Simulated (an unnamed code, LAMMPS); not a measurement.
# Gaps and forces of glassy 63ZnO-37GeO2 (mol %) (102 atoms) up the ladder of functionals, part 2 of 3

Aim: see how levels and forces of glassy 63ZnO-37GeO2 (mol %) (102 atoms) change from semilocal to hybrid functionals, and at what cost.

unnamed code; Kohn-Sham DFT, PBE, PAW (set soft_2), plane waves.

The cell: 27 Zn, 16 Ge and 59 O. The quench rate of 50 K/ps is orders of magnitude faster than experiment. The starting topology of bonds comes from the classical model. The Brillouin zone is sampled at Γ only, in a cell whose shortest periodic width is 11 Å.

So far. Step 3 (Plane-wave single point): The r.m.s. force component of 0.83 eV/Å and the pressure of 6.4 GPa set the scale for the differences below.

### 4. Functional HSE06

HSE06 mixes in a quarter of exact exchange at short range, which counters self-interaction, at a higher cost.

This step: Kohn-Sham DFT, HSE06, PAW (set soft_2), plane waves (unnamed code).

input.yaml

```yaml
crystal:
  lattice:
    - [11.17787, 0.0, 0.0]
    - [0.0, 11.17787, 0.0]
    - [0.0, 0.0, 11.17787]
  atoms:
    [... the 102 atom lines of step 3 ...]
kpoints:
  mp_grid: { grid: [1, 1, 1] }
hamiltonian:
  xc: hse06
scf:
  occupations: { method: gaussian, width: 0.05 }
output:
  forces: true
  stress: true
  populations: true
  dos:
    method: { smearing: { sigma: 0.08 } }
    de: 0.1
    projected: { site_lists: { Ge: [Ge], O: [O], Zn: [Zn] } }
  eigenvalues: true
```

Command:

```sh
> dft run input.yaml --threads 4 --pin off --max-ram 8192MiB --backend cpu --events-out ev --progress --plain --runs-dir out
```

Numbers of over 12 decimals in the logs are rounded to 6 here.

The log of the run:

```text
Warning: output.stress: scf.convergence.dr2_threshold = 1e-7 eV (the SCF's general default) is looser than the 1.6e-9 eV advised for a printed stress (1e-10 eV for each atom of the cell: 102, of which 16 are counted). What an SCF threshold leaves in a stress goes as its square root, and in the free energy as the threshold itself, and one threshold admits the most on a small cell: [...]
Warning: output.stress: scf.exx.energy_threshold = 1e-6 eV is looser than the 1.6e-7 eV advised for a stress under a hybrid functional (1e-8 eV for each atom of the cell: 102, of which 16 are counted). Every SCF of the exchange loop can meet its threshold on dr2 while the loop round them stops early: [...]
exact exchange: scf.exx.singularity resolves to wigner_seitz, which cuts the screened interaction at the faces of the exchange supercell's Wigner-Seitz cell, so that each pair interacts once, at the shortest of its separations (the periodic images that this leaves out come, [...]
[...]
Crystal: 102 atoms, lattice volume = 1396.616 Å³
Basis set: ecut = 420 eV, 27201 PW (Γ), exchange–correlation on 150×150×150 points (8 copies of the dense FFT grid, shifted against one another)
Bands: 553, of which v1, the nominal top of the filled ones, is band 451 counted from 1 (450 counted from 0)
Symmetry: 1 space group operations
[...]
k-points: 1
[...]
SCF iter   1: F=—  HF=-191802.871172 eV  |F-HF|=—  |Δ(HF+E_count)|=         —  Δρ=3.33e-3  dr2=1.92e-1  ethr=1.77e-3  ⟨swp⟩=10.0  Hψ=2611  notcnv=0
[...]
SCF iter   5: F=—  HF=-191802.840674 eV  |F-HF|=—  |Δ(HF+E_count)|=   2.44e-4  Δρ=1.21e-4  dr2=1.28e-4  ethr=2.41e-7  ⟨swp⟩=5.0  Hψ=1212  notcnv=0  defer=5
SCF iter   6: F=-191802.840779 eV  HF=-191802.840773 eV  |F-HF|=6.06e-6  |Δ(HF+E_count)|=   9.86e-5  Δρ=5.44e-5  dr2=2.66e-5  ethr=1.42e-8  ⟨swp⟩=6.0  Hψ=1305  notcnv=0  defer=3
SCF 1 stopped early in 6 iterations: F = -191802.840779 eV  dr2 = 2.66e-5
[...]
Exchange kernel: α = 0.2500, screened, ω = 0.2079 Å⁻¹, Wigner–Seitz truncation, v(0) = 954.4180 eV·Å³, q-mesh 1×1×1, nearest image of the exchange supercell L = 11.18 Å, pair-density grid 54×54×54, without the augmentation charges, whose exchange is taken in its separable form (sized by the pseudopotential files, [...]
Frozen-core exchange: fock
SCF iter   1: F=—  HF=-191810.155261 eV  |F-HF|=—  |Δ(HF+E_count)|=         —  Δρ=1.97e-2  dr2=3.04e0  ethr=2.95e-8  ⟨swp⟩=20.0  Hψ=3656  notcnv=3
[...]
SCF iter   6: F=—  HF=-191809.521329 eV  |F-HF|=—  |Δ(HF+E_count)|=   2.23e-3  Δρ=7.62e-4  dr2=8.34e-3  ethr=2.95e-8  ⟨swp⟩=5.0  Hψ=2012  notcnv=0
SCF iter   7: F=-191809.519042 eV  HF=-191809.519156 eV  |F-HF|=1.15e-4  |Δ(HF+E_count)|=   2.17e-3  Δρ=9.95e-5  dr2=1.56e-4  ethr=2.95e-8  ⟨swp⟩=5.0  Hψ=1671  notcnv=0
SCF 2 stopped early in 7 iterations: F = -191809.519042 eV  dr2 = 1.56e-4
  Residual-converged pass: ⟨swp⟩=4.0  Hψ=1492  notcnv=0  max |occ|·‖R‖ = 6.3e-6 eV (tolerance 6.7e-6 eV)  dr2=1.56e-4  dr2_onsite=7.67e-6  max |Δocc| = 1.4e-230
[...]
hybrid outer 1: dexx = +5.466e-1 eV, tail = 2.00e-3 eV
[...]
Frozen-core exchange: fock
SCF iter   1: F=—  HF=-191809.504429 eV  |F-HF|=—  |Δ(HF+E_count)|=         —  Δρ=6.06e-5  dr2=3.15e-5  ethr=1.11e-6  ⟨swp⟩=19.0  Hψ=1350  notcnv=0
[...]
SCF iter   5: F=—  HF=-191809.504495 eV  |F-HF|=—  |Δ(HF+E_count)|=   6.28e-8  Δρ=3.36e-6  dr2=1.47e-7  ethr=3.69e-11  ⟨swp⟩=6.0  Hψ=1505  notcnv=0  defer=5
SCF iter   6: F=-191809.504495 eV  HF=-191809.504495 eV  |F-HF|=1.22e-9  |Δ(HF+E_count)|=   3.96e-8  Δρ=7.24e-7  dr2=6.43e-9  ethr=1.56e-11  ⟨swp⟩=8.0  Hψ=1188  notcnv=0  defer=2
SCF 3 converged in 6 iterations: F = -191809.504495 eV  dr2 = 6.43e-9
[...]
hybrid outer 2: dexx = +3.053e-5 eV, tail = 2.74e-7 eV, Δε = 5.93e-3 eV (about 9.59e-5 eV left of the loop's levels), ΔF = 7.29e-3 eV/Å (tail 8.12e-4)
[...]
Frozen-core exchange: fock
SCF iter   1: F=—  HF=-191809.504492 eV  |F-HF|=—  |Δ(HF+E_count)|=         —  Δρ=2.01e-6  dr2=3.94e-8  ethr=1.52e-10  ⟨swp⟩=20.0  Hψ=1818  notcnv=12
SCF iter   2: F=-191809.504492 eV  HF=-191809.504492 eV  |F-HF|=4.37e-10  |Δ(HF+E_count)|=   8.82e-9  Δρ=4.49e-7  dr2=2.32e-9  ethr=4.15e-12  ⟨swp⟩=4.0  Hψ=1222  notcnv=0  defer=5
SCF 4 converged in 2 iterations: F = -191809.504492 eV  dr2 = 2.32e-9
[...]
hybrid SCF converged: 3 outer / 15 inner (+6 warm-up), last move |dexx| = 7.36e-9 eV, tail = 5.49e-9 eV
Stability not checked: this state was not tested for a lower state beside it, because the functional holds exact exchange (a hybrid, or Hartree-Fock), whose exchange loop this test does not read (fock_operator; see scf.lower_state_search)
Free energy (F): -191809.504492 eV
Frozen-core exchange: fock
[...]
Internal energy: -191809.504492 eV  (E = F + TS)
E sigma→0 (E₀):  -191809.504492 eV
Fermi energy:    5.843156 eV
[...]
Σ components = -191809.504492   (vs F -191809.504492, Δ=0.00e0)
--- Forces (eV/Å), atoms counted from 1 ---
  atom   1  Zn     0.34715965     0.39116007    -0.93141608
  atom   2  Zn    -0.19288402    -0.86186477    -0.66661665
  atom   3  Zn    -1.36268044    -0.06147756     0.65727661
  atom   4  Zn     1.18893398    -0.02850732     0.29981469
[...]
atom 102  O      0.16763010     0.14463465    -0.12687130
  max |Σ_I F_I| component: 7.47e-5 eV/Å
--- Stress (GPa, compression-positive) ---
        0.947227      -0.309376       0.073979
       -0.309376       0.977230      -0.650455
        0.073979      -0.650455       2.246847
  P = ⅓ Tr σ = 1.3904 GPa (13.904 kbar)
--- Band table (eV) ---
[...]
--- Löwdin populations: 102 sites ---
  site symbol       q [e]
     0     Zn     10.5250
     1     Zn     10.4761
     2     Zn     10.4732
[...]
101      O      7.2770
  spilling = 0.007087 (of n_electrons = 902.000000)
```

Run time: 7 min. Hardware: 4 threads of Intel Xeon Platinum 8559C (Emerald Rapids), shared host; peak memory 5.9 GiB; 26 min of CPU time.

The program notes that the exchange threshold is loose for the stress and the SCF threshold is loose for the stress.

Forces differ from the reference by 200 meV/Å r.m.s., 24 % of their size; the pressure by -5.0 GPa and the gap by +1.6 eV. It took 7 min and 21 cycles; the reference's time can't be set against it, since the two runs asked for unlike analyses.

Numbers from this run:

- free energy: -191809.5045 eV
- free energy per atom: -1880.4853 eV/atom
- SCF cycles: 21
- pressure: 1.39 GPa
- r.m.s. force component: 0.7043 eV/Å
- longest force: 2.328 eV/Å
- Fermi energy: 5.843 eV
- gap (highest filled to lowest empty level): 2.271 eV
- spilling of the projection: 0.007087

Length of the force by element and coordination:

| element | coordination | atoms | mean length of the force (eV/Å) | spread | least | most |
| --- | --- | --- | --- | --- | --- | --- |
| Ge | all | 16 | 1.21 | 0.597 | 0.232 | 2.33 |
| O | all | 59 | 1.19 | 0.499 | 0.255 | 2.23 |
| O | 2 | 17 | 1.24 | 0.467 | 0.445 | 2.23 |
| O | 3 | 30 | 1.32 | 0.431 | 0.255 | 2.23 |
| O | 4 | 11 | 0.828 | 0.503 | 0.255 | 1.81 |
| O | 5 | 1 | 0.384 | 0 | 0.384 | 0.384 |
| Zn | all | 27 | 0.878 | 0.381 | 0.327 | 1.57 |
| Zn | 3 | 3 | 1.13 | 0.301 | 0.724 | 1.44 |
| Zn | 4 | 20 | 0.825 | 0.371 | 0.327 | 1.57 |
| Zn | 5 | 4 | 0.951 | 0.394 | 0.342 | 1.31 |

Löwdin charges by element and coordination (they lack the spilled electrons, 0.063 e an atom on average):

| element | coordination | atoms | mean charge (e) | spread | least | most |
| --- | --- | --- | --- | --- | --- | --- |
| Ge | all | 16 | 1.65 | 0.0402 | 1.57 | 1.74 |
| O | all | 59 | -1.03 | 0.146 | -1.31 | -0.806 |
| O | 2 | 17 | -0.893 | 0.0835 | -1.03 | -0.806 |
| O | 3 | 30 | -1.03 | 0.0986 | -1.31 | -0.817 |
| O | 4 | 11 | -1.20 | 0.109 | -1.31 | -1.05 |
| O | 5 | 1 | -1.28 | 0 | -1.28 | -1.28 |
| Zn | all | 27 | 1.50 | 0.0204 | 1.47 | 1.54 |
| Zn | 3 | 3 | 1.51 | 0.0098 | 1.51 | 1.53 |
| Zn | 4 | 20 | 1.51 | 0.0198 | 1.48 | 1.54 |
| Zn | 5 | 4 | 1.48 | 0.0152 | 1.47 | 1.51 |

States in the cell by windows of 1 eV, zero at the Fermi level; the larger projections on atomic orbitals stand beside the total:

| from (eV) | to (eV) | total | O p | Zn d |
| --- | --- | --- | --- | --- |
| -10 | -9 | 41.7 | 10.1 | 28.7 |
| -9 | -8 | 126.4 | 22.9 | 98.0 |
| -8 | -7 | 118.5 | 19.3 | 93.9 |
| -7 | -6 | 54.9 | 26.3 | 21.1 |
| -6 | -5 | 52.5 | 38.0 | 7.9 |
| -5 | -4 | 64.9 | 54.2 | 5.7 |
| -4 | -3 | 77.2 | 68.5 | 5.2 |
| -3 | -2 | 46.1 | 40.7 | 3.7 |
| -2 | -1 | 18.6 | 16.8 | 1.2 |
| -1 | 0 | 0.0 | 0.0 | 0.0 |
| 0 | 1 | 0.1 | 0.0 | 0.0 |
| 1 | 2 | 1.9 | 0.1 | 0.0 |
| 2 | 3 | 2.2 | 0.4 | 0.0 |
| 3 | 4 | 12.0 | 2.0 | 0.0 |
| 4 | 5 | 18.6 | 2.8 | 0.0 |

The curve was stored every 0.100 eV, coarse against its broadening of 0.08 eV, so these counts are rough.

Between -26 and -10 eV lie 141 more states.

The stored curve holds about 742 of the 902 electrons; the rest, give or take the few that broadening carries across the Fermi level, lie in deeper levels below its range.

The levels nearest the highest filled one (over half full), pooled over k-points and spins:

| level less the highest filled one (eV) | occupation |
| --- | --- |
| -0.584 | 2 |
| -0.473 | 2 |
| -0.276 | 2 |
| -0.196 | 2 |
| -0.110 | 2 |
| 0 | 2 |
| 2.27 | 0 |
| 4.01 | 0 |
| 4.24 | 0 |
| 4.36 | 0 |
| 4.51 | 0 |
| 4.60 | 0 |

### 5. Functional r2SCAN (500 eV)

The meta-GGA r2SCAN uses the kinetic energy density as well as the density and its gradient. Besides, the cutoff goes from 420 to 500 eV.

This step: Kohn-Sham DFT, r2SCAN, PAW (set soft_2), plane waves (unnamed code).

Edit input.yaml of step 4 so:

```diff
@@ -10,3 +10,3 @@
 hamiltonian:
-  xc: hse06
+  xc: r2scan
 scf:
```

The log of the run:

```text
[...]
Crystal: 102 atoms, lattice volume = 1396.616 Å³
Basis set: ecut = 500 eV, 35513 PW (Γ), exchange–correlation on 360×360×360 points (64 copies of the dense FFT grid, shifted against one another)
Bands: 553, of which v1, the nominal top of the filled ones, is band 451 counted from 1 (450 counted from 0)
Symmetry: 1 space group operations
[...]
k-points: 1
[...]
SCF iter   1: F=—  HF=-192187.741517 eV  |F-HF|=—  |Δ(HF+E_count)|=         —  Δρ=1.58e-2  dr2=1.98e0  dr2_τ=4.19e0  ethr=1.77e-3  ⟨swp⟩=6.0  Hψ=2077  notcnv=0  defer=52
[...]
SCF iter  11: F=—  HF=-192188.542006 eV  |F-HF|=—  |Δ(HF+E_count)|=   1.64e-7  Δρ=3.21e-6  dr2=1.09e-7  dr2_τ=9.74e-9  ethr=1.11e-11  ⟨swp⟩=12.0  Hψ=2735  notcnv=0
SCF iter  12: F=-192188.542006 eV  HF=-192188.542006 eV  |F-HF|=3.20e-9  |Δ(HF+E_count)|=   1.96e-8  Δρ=9.49e-7  dr2=1.73e-8  dr2_τ=8.81e-10  ethr=1.11e-11  ⟨swp⟩=4.0  Hψ=1686  notcnv=0
SCF 1 converged in 12 iterations: F = -192188.542006 eV  dr2 = 1.73e-8
[...]
SCF converged after 12 iterations
Free energy (F): -192188.542006 eV
[...]
Internal energy: -192188.542006 eV  (E = F + TS)
E sigma→0 (E₀):  -192188.542006 eV
Fermi energy:    6.026583 eV
[...]
Σ components = -192188.542006   (vs F -192188.542006, Δ=0.00e0)
--- Forces (eV/Å), atoms counted from 1 ---
  atom   1  Zn     0.32893635     0.38655407    -0.90533130
  atom   2  Zn    -0.21813645    -0.80090434    -0.64858375
  atom   3  Zn    -1.30716019    -0.06831828     0.60368623
  atom   4  Zn     1.12202556     0.02352431     0.27099220
[...]
atom 102  O      0.13934576     0.09811638    -0.12326846
  max |Σ_I F_I| component: 3.44e-5 eV/Å
--- Stress (GPa, compression-positive) ---
        0.190116      -0.296565       0.052697
       -0.296566       0.267012      -0.629353
        0.052703      -0.629347       1.464909
  P = ⅓ Tr σ = 0.6407 GPa (6.407 kbar)
--- Band table (eV) ---
[...]
--- Löwdin populations: 102 sites ---
  site symbol       q [e]
     0     Zn     10.5352
     1     Zn     10.4863
     2     Zn     10.4866
[...]
101      O      7.2586
  spilling = 0.007083 (of n_electrons = 902.000000)
```

It took 46 s on 4 threads; peak memory 4.8 GiB; 3 min of CPU time.

Forces differ from the reference by 140 meV/Å r.m.s., 17 % of their size; the pressure by -5.8 GPa and the gap by +0.45 eV. It took 46 s and 12 cycles; the reference's time can't be set against it, since the two runs asked for unlike analyses.

### 6. Functional LDA

LDA has no gradient correction and tends to overbind.

This step: Kohn-Sham DFT, LDA, PAW (set soft_2), plane waves (unnamed code).

Edit input.yaml of step 5 so:

```diff
@@ -10,3 +10,3 @@
 hamiltonian:
-  xc: r2scan
+  xc: lda
 scf:
```

The log of the run:

```text
[...]
Crystal: 102 atoms, lattice volume = 1396.616 Å³
Basis set: ecut = 420 eV, 27201 PW (Γ)
Bands: 553, of which v1, the nominal top of the filled ones, is band 451 counted from 1 (450 counted from 0)
Symmetry: 1 space group operations
[...]
k-points: 1
[...]
SCF iter   1: F=—  HF=-187852.393019 eV  |F-HF|=—  |Δ(HF+E_count)|=         —  Δρ=1.63e-2  dr2=3.31e0  ethr=1.77e-3  ⟨swp⟩=6.0  Hψ=2083  notcnv=0  defer=57
[...]
SCF iter  10: F=—  HF=-187851.454277 eV  |F-HF|=—  |Δ(HF+E_count)|=   3.93e-7  Δρ=7.83e-6  dr2=7.87e-7  ethr=1.41e-10  ⟨swp⟩=2.0  Hψ=908  notcnv=0  defer=96
SCF iter  11: F=-187851.454277 eV  HF=-187851.454277 eV  |F-HF|=1.04e-8  |Δ(HF+E_count)|=   1.29e-7  Δρ=1.44e-6  dr2=4.41e-8  ethr=1.11e-11  ⟨swp⟩=9.0  Hψ=2767  notcnv=0
SCF 1 converged in 11 iterations: F = -187851.454277 eV  dr2 = 4.41e-8
[...]
SCF converged after 11 iterations
Free energy (F): -187851.454277 eV
[...]
Internal energy: -187851.454277 eV  (E = F + TS)
E sigma→0 (E₀):  -187851.454277 eV
Fermi energy:    5.692421 eV
[...]
Σ components = -187851.454277   (vs F -187851.454277, Δ=0.00e0)
--- Forces (eV/Å), atoms counted from 1 ---
  atom   1  Zn     0.37069858     0.40993892    -0.81295621
  atom   2  Zn    -0.19638065    -0.86294662    -0.67449569
  atom   3  Zn    -1.10590986    -0.10144180     0.59161988
  atom   4  Zn     1.23532261    -0.00496375     0.39733328
[...]
atom 102  O      0.29983882     0.28817353    -0.09383655
  max |Σ_I F_I| component: 2.53e-4 eV/Å
--- Stress (GPa, compression-positive) ---
       -3.475183      -0.223276       0.143394
       -0.223276      -3.786504      -0.523483
        0.143394      -0.523483      -2.445663
  P = ⅓ Tr σ = -3.2358 GPa (-32.358 kbar)
--- Band table (eV) ---
[...]
--- Löwdin populations: 102 sites ---
  site symbol       q [e]
     0     Zn     10.5778
     1     Zn     10.5312
     2     Zn     10.5358
[...]
101      O      7.1918
  spilling = 0.007528 (of n_electrons = 902.000000)
```

Wall time 19 s (4 threads); peak memory 2.2 GiB; 69 s of CPU time.

Forces differ from the reference by 165 meV/Å r.m.s., 20 % of their size; the pressure by -9.6 GPa and the gap by -0.10 eV.

### 7. Functional PBEsol

PBEsol restores the gradient expansion of exchange for slowly varying densities and usually gives shorter bonds in solids than PBE.

This step: Kohn-Sham DFT, PBEsol, PAW (set soft_2), plane waves (unnamed code).

Edit input.yaml of step 6 so:

```diff
@@ -10,3 +10,3 @@
 hamiltonian:
-  xc: lda
+  xc: pbesol
 scf:
```

The log of the run:

```text
[...]
Crystal: 102 atoms, lattice volume = 1396.616 Å³
Basis set: ecut = 420 eV, 27201 PW (Γ), exchange–correlation on 150×150×150 points (8 copies of the dense FFT grid, shifted against one another)
Bands: 553, of which v1, the nominal top of the filled ones, is band 451 counted from 1 (450 counted from 0)
Symmetry: 1 space group operations
[...]
k-points: 1
[...]
SCF iter   1: F=—  HF=-189721.485831 eV  |F-HF|=—  |Δ(HF+E_count)|=         —  Δρ=1.35e-2  dr2=2.06e0  ethr=1.77e-3  ⟨swp⟩=6.0  Hψ=2083  notcnv=0  defer=56
[...]
SCF iter  10: F=—  HF=-189720.919047 eV  |F-HF|=—  |Δ(HF+E_count)|=   1.03e-6  Δρ=5.76e-6  dr2=4.18e-7  ethr=9.46e-11  ⟨swp⟩=2.0  Hψ=908  notcnv=0  defer=96
SCF iter  11: F=-189720.919047 eV  HF=-189720.919047 eV  |F-HF|=6.23e-8  |Δ(HF+E_count)|=   5.73e-8  Δρ=1.47e-6  dr2=3.80e-8  ethr=1.11e-11  ⟨swp⟩=9.0  Hψ=2723  notcnv=0
SCF 1 converged in 11 iterations: F = -189720.919047 eV  dr2 = 3.80e-8
[...]
SCF converged after 11 iterations
Free energy (F): -189720.919047 eV
[...]
Internal energy: -189720.919047 eV  (E = F + TS)
E sigma→0 (E₀):  -189720.919047 eV
Fermi energy:    5.995351 eV
[...]
Σ components = -189720.919047   (vs F -189720.919047, Δ=0.00e0)
--- Forces (eV/Å), atoms counted from 1 ---
  atom   1  Zn     0.34952201     0.38981286    -0.87029736
  atom   2  Zn    -0.22220074    -0.79230541    -0.65131073
  atom   3  Zn    -1.21752104    -0.07584872     0.57784053
  atom   4  Zn     1.11128046     0.04120794     0.31680074
[...]
atom 102  O      0.13988182     0.07484651    -0.11699158
  max |Σ_I F_I| component: 7.00e-5 eV/Å
--- Stress (GPa, compression-positive) ---
        1.113751      -0.263568       0.064641
       -0.263568       1.196146      -0.579611
        0.064641      -0.579611       2.335800
  P = ⅓ Tr σ = 1.5486 GPa (15.486 kbar)
--- Band table (eV) ---
[...]
--- Löwdin populations: 102 sites ---
  site symbol       q [e]
     0     Zn     10.5710
     1     Zn     10.5226
     2     Zn     10.5265
[...]
101      O      7.2013
  spilling = 0.007437 (of n_electrons = 902.000000)
```

Wall time 18 s (4 threads); peak memory 2.3 GiB.

Forces differ from the reference by 76 meV/Å r.m.s., 9.1 % of their size; the pressure by -4.8 GPa and the gap by -0.056 eV.

### 8. The ladder side by side

Each row is set against the plane-wave reference (Kohn-Sham DFT, PBE, PAW (set soft_2), plane waves; r.m.s. force component 0.833 eV/Å). Times are for 4 threads of Intel Xeon Platinum 8559C (Emerald Rapids), shared host. The reference's time includes grids, which some other runs skip.

| run | Δ force, r.m.s. (meV/Å) | share of r.m.s. force (%) | Δ pressure (GPa) | Δ gap (eV) | cycles | time | host memory (GiB) |
| --- | --- | --- | --- | --- | --- | --- | --- |
| reference | - | - | - | - | 10 | 25 s | 2.3 |
| functional HSE06 | 200 | 24.0 | -5.01 | 1.61 | 21 | 7 min | 5.9 |
| functional r2SCAN (500 eV) | 140 | 16.8 | -5.76 | 0.448 | 12 | 46 s | 4.8 |
| functional LDA | 165 | 19.8 | -9.63 | -0.102 | 11 | 19 s | 2.2 |
| functional PBEsol | 76.1 | 9.13 | -4.85 | -0.0561 | 11 | 18 s | 2.3 |

[end of part 2 of 3]

[Logs are printed without paths, hosts, clocks, repeated set-up lines and the standing remarks that a program may print on its own settings, such as how far it seeks lower states.]

[Hosts, paths, dates, database ids (printed as entryN), source tags and the programs' standing remarks are cut or masked in the printed files.]
